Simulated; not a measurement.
## GeH (hydrogen-terminated (001) film, symmetric dihydride, 4 layers): the gap up the ladder of methods

What gap does each level of theory give for GeH (hydrogen-terminated (001) film, symmetric dihydride, 4 layers), and in what time?

Calculated with an electronic-structure code; density functionals, hybrids and G0W0, plane waves, PAW.

### 1. The structure

The cell holds 8 atoms: 4 Ge and 4 H. Its edges and angles: a = 4.001 Å, b = 4.001 Å, c = 35.300 Å, α = 90.0°, β = 90.0°, γ = 90.0°. It derives from Ge. Vacuum lies along c.

The structure was relaxed with PBEsol (ions only). The runs that relaxed it are not among those shown. The Coulomb interaction is cut off across the vacuum.

The logs state that the PAW files were generated under PBE.

### 2. PBEsol on the 6×6×1 mesh

Levels along a band path and on the mesh show where this functional puts the band edges.

This step: DFT, PBEsol, plane waves, PAW; PAW set soft_1.

Contents of input.yaml:

```yaml
crystal:
  lattice:
    - [4.000810168, 0.0, 0.0]
    - [0.0, 4.000810168, 0.0]
    - [0.0, 0.0, 35.3]
  atoms:
    - { symbol: Ge, position: [0.0, 0.0, 0.4410317727] }
    - { symbol: Ge, position: [1.0, 0.5, 0.4800650384] }
    - { symbol: Ge, position: [0.5, 0.5, 0.5199349616] }
    - { symbol: Ge, position: [0.5, 1.0, 0.5589682273] }
    - { symbol: H, position: [0.3043042595, 1.0, 0.4145219567] }
    - { symbol: H, position: [0.6956957405, 1.0, 0.4145219567] }
    - { symbol: H, position: [0.1956957405, 1.0, 0.5854780433] }
    - { symbol: H, position: [0.8043042595, 0.0, 0.5854780433] }
  periodic: [true, true, false]
kpoints:
  mp_grid: { grid: [6, 6, 1] }
  band_path:
    path: [[0, 0, 0], [0.5, 0, 0], [0.5, 0.5, 0], [0, 0.5, 0], [0, 0, 0]]
    npoints: 10
hamiltonian:
  xc: pbesol
  pseudopotentials: { kind: paw, paw: { folder: soft_1 }, xc_functional: pbe }
scf:
  occupations: { method: fermi_dirac, width: 0.02 }
  n_extra_bands: 6
output:
  eigenvalues: true
  write_density: true
  write_potential: true
  elf: true
  volumetric_format: npy
```

Started as:

```console
dft run input.yaml --threads 3 --pin off --max-ram 92160MiB --backend cuda --events-out ev --progress --plain --runs-dir out --devices 1 --max-vram 13GiB
```

Numbers of over 12 decimals in the logs are rounded to 6 here.

Log:

```text
scf.n_extra_bands = 6 over 30 filled bands (N_el = 60.0): the run solves 36 bands
GPUs: using 1 of 1 available (devices: 1).
Engine: dft, x86_64-unknown-linux-gnu
Pseudopotentials: kind: paw
Pseudopotential: Ge, paw, valence charge 14, recommended cutoff 420 eV (normal), soft_1/Ge.paw
Pseudopotential: H, paw, valence charge 1, recommended cutoff 420 eV (normal), soft_1/H.paw
Functional definition: PBEsol
  exchange = pbesol_x
  correlation = pbesol_c
device memory: the entry about to start is reckoned to put 6.2 GiB on a device that reports 59.8 GiB free (of which the cap on the GPU budget leaves the run 13.0 GiB)
GPU FFT provider: cuFFT
GPU libraries: cuBLAS 13.8.2, cuFFT 12.4.0, cuSOLVER 12.3.4
Crystal: 8 atoms, lattice volume = 565.029 Å³
Basis set: ecut = 420 eV, 11037 PW (Γ)
Bands: 36, of which v1, the nominal top of the filled ones, is band 30 counted from 1 (29 counted from 0)
Symmetry: 8 space group operations
Space group: Pmma (ITA 51), of the structure as read, at distance tolerance 8.3e-5 Å
k-points: 16 of 36
Non-local potential: Ge, projectors of the file, l = 0: 2, l = 1: 2, l = 2: 3, l = 3: 1
Non-local potential: H, projectors of the file, l = 0: 2, l = 1: 1
PAW form: soft (Blöchl's): semilocal exchange-correlation on the pseudo side does not see the compensation charge
PAW frozen core: Ge, regenerated for the run's functional, and the local potential with it (the file was generated under x = pbe(κ = 0.804, μ = 0.219515), c = pbe(β = 0.066725))
PAW one-centre angular grid: Ge, 590 points (default); XC on 64 Gauss nodes
PAW one-centre angular grid: H, 110 points (default); XC on 64 Gauss nodes
Initial density: superposition of atomic densities (neutral atoms: chi_scale 0, normalization atom)
Initial wavefunctions: pseudopotential atomic-orbital guess
GPU buffer pool allocated for 174960 grid points (all kernels)
GPU transforms: local potential and band sums: pruned to the plane-wave sphere, on 27×27×240
Functional: x = pbesol(κ = 0.804, μ = 0.123457), c = pbesol(β = 0.046)
SCF iter   1: F=—  HF=-17076.308138 eV  |F-HF|=—  |Δ(HF+E_count)|=         —  Δρ=2.63e-2  dr2=3.35e0  ethr=3.10e-3  ⟨swp⟩=11.9  Hψ=3061  notcnv=0
preconditioner: auto → Resta (q_TF=auto, 1.877 Å⁻¹)  ε∞=1.3  [insulator: Δε(μ)=1.919 eV  Ē_g=21.502 eV  σ=0.020 eV  W_gap=1.00  n_scr=64 (ndim 8)  ℏωp=12.1 eV  f_vac=0.746  D(μ)=0.00/eV (n_scr^D=0)  ε∞_Penn≈1.3  vacuum switching on, ρ_ref=3.4e-2 e/Å³]
SCF iter   2: F=—  HF=-17075.468906 eV  |F-HF|=—  |Δ(HF+E_count)|=   8.39e-1  Δρ=1.07e-2  dr2=6.28e-1  ethr=3.10e-3  ⟨swp⟩=3.0  Hψ=955  notcnv=0  defer=27
SCF iter   3: F=—  HF=-17075.391381 eV  |F-HF|=—  |Δ(HF+E_count)|=   7.75e-2  Δρ=3.52e-3  dr2=3.54e-1  ethr=1.05e-3  ⟨swp⟩=4.5  Hψ=957  notcnv=0  defer=28
SCF iter   4: F=—  HF=-17075.307955 eV  |F-HF|=—  |Δ(HF+E_count)|=   8.34e-2  Δρ=1.00e-3  dr2=2.86e-3  ethr=5.90e-4  ⟨swp⟩=3.8  Hψ=948  notcnv=0  defer=27
SCF iter   5: F=—  HF=-17075.307882 eV  |F-HF|=—  |Δ(HF+E_count)|=   7.29e-5  Δρ=2.00e-4  dr2=1.78e-4  ethr=4.77e-6  ⟨swp⟩=3.7  Hψ=1189  notcnv=0  defer=26
SCF iter   6: F=—  HF=-17075.307929 eV  |F-HF|=—  |Δ(HF+E_count)|=   4.78e-5  Δρ=3.89e-5  dr2=6.41e-6  ethr=2.96e-7  ⟨swp⟩=2.1  Hψ=1031  notcnv=0  defer=26
SCF iter   7: F=—  HF=-17075.308104 eV  |F-HF|=—  |Δ(HF+E_count)|=   1.74e-4  Δρ=1.26e-5  dr2=5.84e-7  ethr=1.07e-8  ⟨swp⟩=2.9  Hψ=1140  notcnv=0  defer=26
SCF iter   8: F=-17075.308104 eV  HF=-17075.308104 eV  |F-HF|=1.12e-8  |Δ(HF+E_count)|=   3.50e-7  Δρ=3.18e-6  dr2=4.17e-8  ethr=1.67e-10  ⟨swp⟩=14.6  Hψ=2822  notcnv=0
SCF 1 converged in 8 iterations: F = -17075.308104 eV  dr2 = 4.17e-8
[...]
device memory: the entry about to start is reckoned to put 4.3 GiB on a device that reports 60.0 GiB free (of which the cap on the GPU budget leaves the run 13.0 GiB)
NSCF: frozen V_eff on 41 k-points
WARN: The output density's exchange-correlation potential varies sharply where the density is thin. Do not read a vacuum level from v_tot or v_xc, or from such a field of the output density. On a cell that repeats whose density bears no net charge and no dipole along the vacuum's axis use v_es (v_loc + v_h of the components); under efield.dipole_correction with no amplitude use v_es + v_field, which holds any externa [...]
SCF converged after 8 iterations
Free energy (F): -17075.308104 eV
Harris-Foulkes:  -17075.308104 eV  (|F-HF|=1.12e-8)
Internal energy: -17075.308104 eV  (E = F + TS)
E sigma→0 (E₀):  -17075.308104 eV
Fermi energy:    -4.115301 eV
--- Per-component energies (eV) ---
  E_band       = -1343.303173
  E_kinetic    = 424.682784
  E_local      = -148434.597817  (includes V_loc(G=0)·N_el)
  E_nonlocal   = 883.436222
  E_hartree    = 73631.886192
  E_xc         = -318.191501
  E_vxc        = -304.685773  (∫ρ·V_xc dr)
  E_paw        = -7895.337474  (= ΣΔE_a)
  E_vpaw       = -1175.911239  (= ΣTr[D̂ρ^β])
  E_aug_tail   = -0.003657  (compensation charges beyond the density's cutoff)
  E_ewald      = 64629.145395
  E_core_change = 3.671751  (= ΣΔE_core)
  E_smearing   = -0.000000  (= −TS)
  E_closure    = -0.000000  (closes the sum)
  Σ components = -17075.308104   (vs F -17075.308104, Δ=0.00e0)
--- Band table (eV; the first three rows and the last of 16) ---
  k-point 0: bands = [... 26 lower, -6.6281, -6.5425, -5.0808, -5.0699, -3.1786, -3.0232, -2.7931, -0.7618 (-0.7618°), ... 2 higher]
  k-point 1: bands = [... 26 lower, -6.5865, -6.4833, -6.2097, -5.1309, -2.9559, -1.7910, -1.4367 (-1.4367°), -1.2561 (-1.2561°), ... 2 higher]
  k-point 2: bands = [... 26 lower, -6.7070, -6.5037, -6.4379, -5.3433, -2.9699, -2.3133, -0.9269 (-0.9269°), -0.2062 (-0.2062°), ... 2 higher]
  k-point 15: bands = [... 26 lower, -7.5359, -7.5359, -7.4758, -7.4758, -2.1141, -2.1141, -1.8951, -1.8951, ... 2 higher]
  ° read free of the cell's end (the report's vacuum.weakly_bound_levels)
```

Run time: 19 s. Hardware: 1 × NVIDIA H100 80GB HBM3 (shared by 6 runs) with 3 threads of AMD EPYC 7R13 (Zen 3), shared host; peak memory 1.1 GiB; 13 s of CPU time.

Numbers from this step:

```
filled bands                    : 30
gap                             : 1.891 eV
valence top at                  : Γ
conduction bottom at            : Γ
least direct gap                : 1.891 eV
cell height                     : 35.30 Å
thickness between outer atoms   : 6.035 Å
ionisation potential (top face) : 5.070 eV
electron affinity (top face)    : 3.179 eV
```

Over mesh and path the gap is 1.891 eV, direct, at k = Γ. The program's warnings for this run: xc potential rough in thin density.

### 3. PBEsol+SOC on the 6×6×1 mesh

This run has two-component orbitals with spin-orbit coupling.

This step: DFT, PBEsol with spin-orbit coupling, plane waves, PAW; PAW set soft_1.

Changes to input.yaml since step 2:

```diff
@@ -18,15 +18,14 @@
   band_path:
-    path: [[0, 0, 0], [0.5, 0, 0], [0.5, 0.5, 0], [0, 0.5, 0], [0, 0, 0]]
-    npoints: 10
+    path: [[0.0, 0.0, 0.0], [0.5, 0.0, 0.0], [0.5, 0.5, 0.0], [0.0, 0.5, 0.0]]
+    npoints: 1
 hamiltonian:
   xc: pbesol
-  pseudopotentials: { kind: paw, paw: { folder: soft_1 }, xc_functional: pbe }
+  pseudopotentials: { kind: paw_fr, paw: { folder: soft_1 }, xc_functional: pbe }
 scf:
-  occupations: { method: fermi_dirac, width: 0.02 }
-  n_extra_bands: 6
+  occupations: { method: fixed }
+  n_extra_bands: 12
+magnetization:
+  noncollinear: true
+  spin_orbit: true
 output:
   eigenvalues: true
-  write_density: true
-  write_potential: true
-  elf: true
-  volumetric_format: npy
```

Log:

```text
[...]
GPUs: using 1 of 1 available (devices: 1).
[...]
non-collinear run that drives no moment, with spin-orbit: no starting moment large enough to seed its density (crystal.atoms[].spin), no starting occupations that ask for one, no magnetisation constraint and no magnetic field, so the semilocal B_xc is pinned to zero
[...]
GPU FFT provider: cuFFT
GPU libraries: cuBLAS 13.8.2, cuFFT 12.4.0, cuSOLVER 12.3.4
Crystal: 8 atoms, lattice volume = 565.029 Å³
Basis set: ecut = 420 eV, 11037 PW (Γ)
Bands: 72, of which v1, the nominal top of the filled ones, is band 60 counted from 1 (59 counted from 0)
Symmetry: 8 space group operations + 8 with time reversal
[...]
k-points: 16 of 36
Projection manifold: j_resolved (fully-relativistic pseudo-atomic orbitals)
[...]
GPU buffer pool allocated for 174960 grid points (all kernels)
[...]
site 4: m = (+0.0000, +0.0000, +0.0000) μB, |m| = 0.0000 μB  (R = 0.63 Å)
  site 5: m = (+0.0000, +0.0000, +0.0000) μB, |m| = 0.0000 μB  (R = 0.63 Å)
  site 6: m = (+0.0000, +0.0000, +0.0000) μB, |m| = 0.0000 μB  (R = 0.63 Å)
  site 7: m = (+0.0000, +0.0000, +0.0000) μB, |m| = 0.0000 μB  (R = 0.63 Å)
Free energy (F): -17075.684909 eV
[...]
Internal energy: -17075.684909 eV  (E = F + TS)
E sigma→0 (E₀):  -17075.684909 eV
Fermi energy:    -5.002573 eV
[...]
--- Band table (eV; the first three rows and the last of 16) ---
  k-point 0: bands = [... 56 lower, -5.1448, -5.1448, -5.0026, -5.0026, -3.1761, -3.1761, -3.0213, -3.0213, ... 8 higher]
  k-point 1: bands = [... 56 lower, -6.2059, -6.2059, -5.1266, -5.1266, -2.9549, -2.9549, -1.7918, -1.7918, ... 8 higher]
  k-point 2: bands = [... 56 lower, -6.4206, -6.4206, -5.3403, -5.3403, -2.9690, -2.9690, -2.3119, -2.3119, ... 8 higher]
  k-point 15: bands = [... 56 lower, -7.4696, -7.4696, -7.4696, -7.4696, -2.1137, -2.1137, -2.1137, -2.1137, ... 8 higher]
  ° read free of the cell's end (the report's vacuum.weakly_bound_levels)
[key lines of the parts left out:]
SCF converged after 8 iterations
Magnetization: |M| = 0.0000 μB,  M = (+0.0000, +0.0000, +0.0000) μB
```

Elapsed: 11 s, on 1 × NVIDIA H100 80GB HBM3 (shared by 6 runs) with 3 threads; peak memory 1.1 GiB.

Numbers from this step:

```
gap                             : 1.827 eV
valence top at                  : Γ
conduction bottom at            : Γ
least direct gap                : 1.827 eV
cell height                     : 35.30 Å
thickness between outer atoms   : 6.035 Å
ionisation potential (top face) : 5.003 eV
electron affinity (top face)    : 3.176 eV
```

Over mesh and listed points the gap is 1.827 eV, direct, at k = Γ. PBEsol+SOC against PBEsol: 1.827 − 1.891 = −0.064 eV, with the same mesh, set of files (read in its fully relativistic form for the spin-orbit run) and cutoff, and both edges at the same k points. The spin-orbit run sees mesh and listed points alone, so its gap is an upper bound: the coupling can move an edge off these points, and the change over the zone, its sign included where it is small, is not known.

### 4. HSE06 on the 6×6×1 mesh

HSE06 mixes in a quarter of exact exchange at short range.

This step: DFT, HSE06, plane waves, PAW; PAW set soft_1.

Changes to input.yaml since step 3:

```diff
@@ -21,10 +21,7 @@
 hamiltonian:
-  xc: pbesol
-  pseudopotentials: { kind: paw_fr, paw: { folder: soft_1 }, xc_functional: pbe }
+  xc: hse06
+  pseudopotentials: { kind: paw, paw: { folder: soft_1 } }
 scf:
   occupations: { method: fixed }
-  n_extra_bands: 12
-magnetization:
-  noncollinear: true
-  spin_orbit: true
+  n_extra_bands: 6
 output:
```

Log:

```text
[...]
GPUs: using 1 of 1 available (devices: 1).
[...]
davidson cushion auto → on  (no smearing: the cushion is to keep the highest requested band from converging to the state above it; pin scf.eigensolver.cushion to override)
[...]
GPU FFT provider: cuFFT
GPU libraries: cuBLAS 13.8.2, cuFFT 12.4.0, cuSOLVER 12.3.4
Crystal: 8 atoms, lattice volume = 565.029 Å³
Basis set: ecut = 420 eV, 11037 PW (Γ)
[...]
k-point 0: bands = [... 26 lower, -7.1719, -7.0579, -5.5906, -5.4689, -2.7287, -2.6978, -2.4672, -0.3732, ... 2 higher]
  k-point 1: bands = [... 26 lower, -7.3575, -6.9419, -6.6998, -5.6448, -2.5523, -1.4081, -0.9313, -0.8271, ... 2 higher]
  k-point 2: bands = [... 26 lower, -7.4458, -7.2094, -6.9990, -5.8308, -2.5359, -1.8903, -0.5250, 0.2322, ... 2 higher]
  k-point 15: bands = [... 26 lower, -8.2368, -8.2368, -8.0805, -8.0805, -1.7796, -1.7796, -1.4814, -1.4814, ... 2 higher]
  the weakly bound empty levels are not read free of the cell's end (exact_exchange)
[key lines of the parts left out:]
Free energy (F): -17245.853829 eV
Fermi energy:    -5.468912 eV
```

Elapsed: 57 s, on 1 × NVIDIA H100 80GB HBM3 (shared by 6 runs) with 3 threads; peak memory 1.9 GiB; 64 s of CPU time.

This step gave:

| Property | Result |
| --- | --- |
| gap | 2.699 eV |
| valence top at | Γ |
| conduction bottom at | k = (0.333, 0.000, 0.000) |
| least direct gap | 2.740 eV |
| ionisation potential (top face) | 5.469 eV |
| electron affinity (top face) | 2.769 eV |
| exact-exchange fraction | 0.25 |

Over mesh and listed points the gap is 2.699 eV, from k = Γ to k = (0.333, 0.000, 0.000). The least direct gap found is 2.740 eV, at k = Γ. HSE06 against PBEsol: 2.699 − 1.891 = +0.808 eV. Mesh, set of files and cutoff are the same, but the conduction bottom lies at another k point, so this need not be the shift of one pair of states.

### 5. G0W0@PBEsol, 4×4×1 mesh, 833 empty bands, screening to 75 eV, PAW set soft_1 files

G0W0 replaces the xc potential by a self-energy built once from the orbitals of the start. Levels are corrected in the window of bands that the input names, at points of the mesh.

This step: G0W0 on PBEsol, plane waves, PAW; PAW set soft_1.

Changes to input.yaml since step 4:

```diff
@@ -16,13 +16,14 @@
 kpoints:
-  mp_grid: { grid: [6, 6, 1] }
-  band_path:
-    path: [[0.0, 0.0, 0.0], [0.5, 0.0, 0.0], [0.5, 0.5, 0.0], [0.0, 0.5, 0.0]]
-    npoints: 1
+  mp_grid: { grid: [4, 4, 1] }
 hamiltonian:
-  xc: hse06
-  pseudopotentials: { kind: paw, paw: { folder: soft_1 } }
+  xc: pbesol
+  pseudopotentials: { kind: paw, paw: { folder: soft_1 }, xc_functional: pbe }
 scf:
   occupations: { method: fixed }
-  n_extra_bands: 6
-output:
-  eigenvalues: true
+  convergence: { dr2_threshold: 1.0e-10 }
+gw:
+  n_empty_bands: 833
+  ecut_chi: 75.0
+  qp_bands: [v2, c2]
+  qp_kpoints: band_edges
+  screening: { model: contour_deformation }
```

Log:

```text
GPUs: using 1 of 1 available (devices: 1).
[...]
GPU FFT provider: cuFFT
GPU libraries: cuBLAS 13.8.2, cuFFT 12.4.0, cuSOLVER 12.3.4
Crystal: 8 atoms, lattice volume = 565.029 Å³
Basis set: ecut = 420 eV, 11037 PW (Γ)
Bands: 38, of which v1, the nominal top of the filled ones, is band 30 counted from 1 (29 counted from 0)
[... 1 set-up line left out ...]
[...]
k-points: 9 of 16
[...]
1    32     -2.1078    -6.8281    -3.4838   -10.7938  0.7575    -1.6187    -1.6259  root
[...]
8    29     -7.4491   -14.7017     1.8638   -12.2741  0.7126    -8.0255    -8.0129  root
     8    30     -7.4491   -14.7017     1.8638   -12.2741  0.7126    -8.0255    -8.0129  root
     8    31     -2.0937    -6.5051    -3.5364   -10.3866  0.7501    -1.7450    -1.7486  root
     8    32     -2.0937    -6.5051    -3.5364   -10.3866  0.7501    -1.7450    -1.7486  root
[key lines of the parts left out:]
SCF converged after 11 iterations
Free energy (F): -17075.171854 eV
Fermi energy:    -5.042300 eV
```

Elapsed: 40 s, on 1 × NVIDIA H100 80GB HBM3 (shared by 6 runs) with 3 threads; peak memory 3.6 GiB; 67 s of CPU time.

This step gave:

```yaml
bands_summed: 863
plane_waves_in_the_screening_matrix: 797
g0w0_gap_over_the_corrected_points: 2.923 eV
k_of_the_valence_top: 0, 0, 0
k_of_the_conduction_bottom: 0, 0, 0
starting_gap_on_the_mesh: 1.887 eV
z_at_the_valence_top: 0.7397
z_at_the_conduction_bottom: 0.7507
least_direct_g0w0_gap_over_the_corrected_points: 2.923 eV
```

Over 6 of 9 irreducible mesh points the G0W0 gap is 2.923 eV, direct, at k = Γ. The PBEsol gap of this run on the mesh is 1.887 eV. Other states bound it: the two that bound the G0W0 gap lie 2.052 eV apart in PBEsol, so state for state the correction is 2.923 − 2.052 = +0.871 eV, while gap against gap it is 2.923 − 1.887 = +1.036 eV.

### 6. Gap and time by level

Each gap is the least one over the points named; times are wall times on shared hosts, not benchmarks. A G0W0 time includes the run's own self-consistent start. Runs with listed points see these and the mesh alone, so an edge that moves elsewhere is missed. Rows marked * are further runs, not shown as steps, whose inputs differ from the G0W0 step on the same start in the columns given; solver thresholds can differ too.

```csv
level,mesh,"files, cutoff","bands summed, screening",points,gap (eV),valence top,conduction bottom,least direct gap (eV),time
PBEsol,6×6×1,"soft_1 PAW, 420 eV",-,mesh and path,1.891,Γ,Γ,1.891,19 s
PBEsol+SOC,6×6×1,"soft_1 PAW, 420 eV",-,mesh and listed points,1.827,Γ,Γ,1.827,11 s
HSE06,6×6×1,"soft_1 PAW, 420 eV",-,mesh and listed points,2.699,Γ,"(0.333, 0.000, 0.000)",2.740,57 s
G0W0@PBEsol*,4×4×1,"soft_1 PAW, 420 eV","366, 41 eV",6 of 9 irreducible mesh points,2.765,Γ,Γ,2.765,28 s
G0W0@PBEsol,4×4×1,"soft_1 PAW, 420 eV","863, 75 eV",6 of 9 irreducible mesh points,2.923,Γ,Γ,2.923,40 s
```

### 7. Summary of results

- PBEsol, over mesh and path: 1.891 eV
- PBEsol+SOC, over mesh and listed points: 1.827 eV
- HSE06, over mesh and listed points: 2.699 eV
- G0W0@PBEsol (863 bands, 4×4×1), over 6 of 9 irreducible mesh points: 2.923 eV
- known limits: finite bands, screening cutoff and k mesh; no spin-orbit coupling in G0W0

What this shows: The rows run from 1.827 eV (PBEsol+SOC) to 2.923 eV (G0W0@PBEsol (863 bands, 4×4×1)). They differ in mesh, bands and screening cutoff of G0W0 and the points over which the gap was sought as well as in level, so only pairs that share these are like for like. PBEsol+SOC against PBEsol: 1.827 − 1.891 = −0.064 eV, with the same mesh, set of files (read in its fully relativistic form for the spin-orbit run) and cutoff, and both edges at the same k points. The spin-orbit run sees mesh and listed points alone, so its gap is an upper bound: the coupling can move an edge off these points, and the change over the zone, its sign included where it is small, is not known. G0W0@PBEsol (863 bands, 4×4×1) moves the gap of its own start on the mesh by 2.923 − 1.887 = +1.036 eV, with other states at the edges (they lie 2.052 eV apart at the start). Both edges that PBEsol shows over mesh and path lie at k points where levels were corrected. Levels at other points were not corrected, so a lower G0W0 gap elsewhere in the zone is not ruled out. What spin-orbit coupling does to the G0W0 levels was not computed, so no sum with the G0W0 gap is formed. For G0W0@PBEsol: from 366 bands and 41 eV to 863 bands and 75 eV the gap moves by 2.923 − 2.765 = +0.158 eV; bands and screening cutoff rise together, so their parts are not told apart. Two runs can't test a law of convergence, so the limit is not known. The G0W0 runs are scalar-relativistic. No pair of G0W0 runs that differ in the mesh alone is shown (4×4×1 is a supercell whose nearest images lie 16 Å apart), so the error from the mesh is not known here. G0W0 is shown with one set of atomic data (soft_1 PAW), so the error from the files is not known here.

[Paths, hosts, dates, memory and timing lines, banners, echoed tables and standing remarks are left out of the program output.]

[Logs are printed without paths, hosts, clocks, repeated set-up lines and the standing remarks that a program may print on its own settings, such as how far it seeks lower states.]

[Runs of the session that timed out or met a known fault of the program may be left out.]

[Cells called generated may have been cut or substituted from an entry of the Crystallography Open Database or the Materials Project.]

[Hosts, paths, dates, database ids (printed as entryN), source tags and the programs' standing remarks are cut or masked in the printed files.]
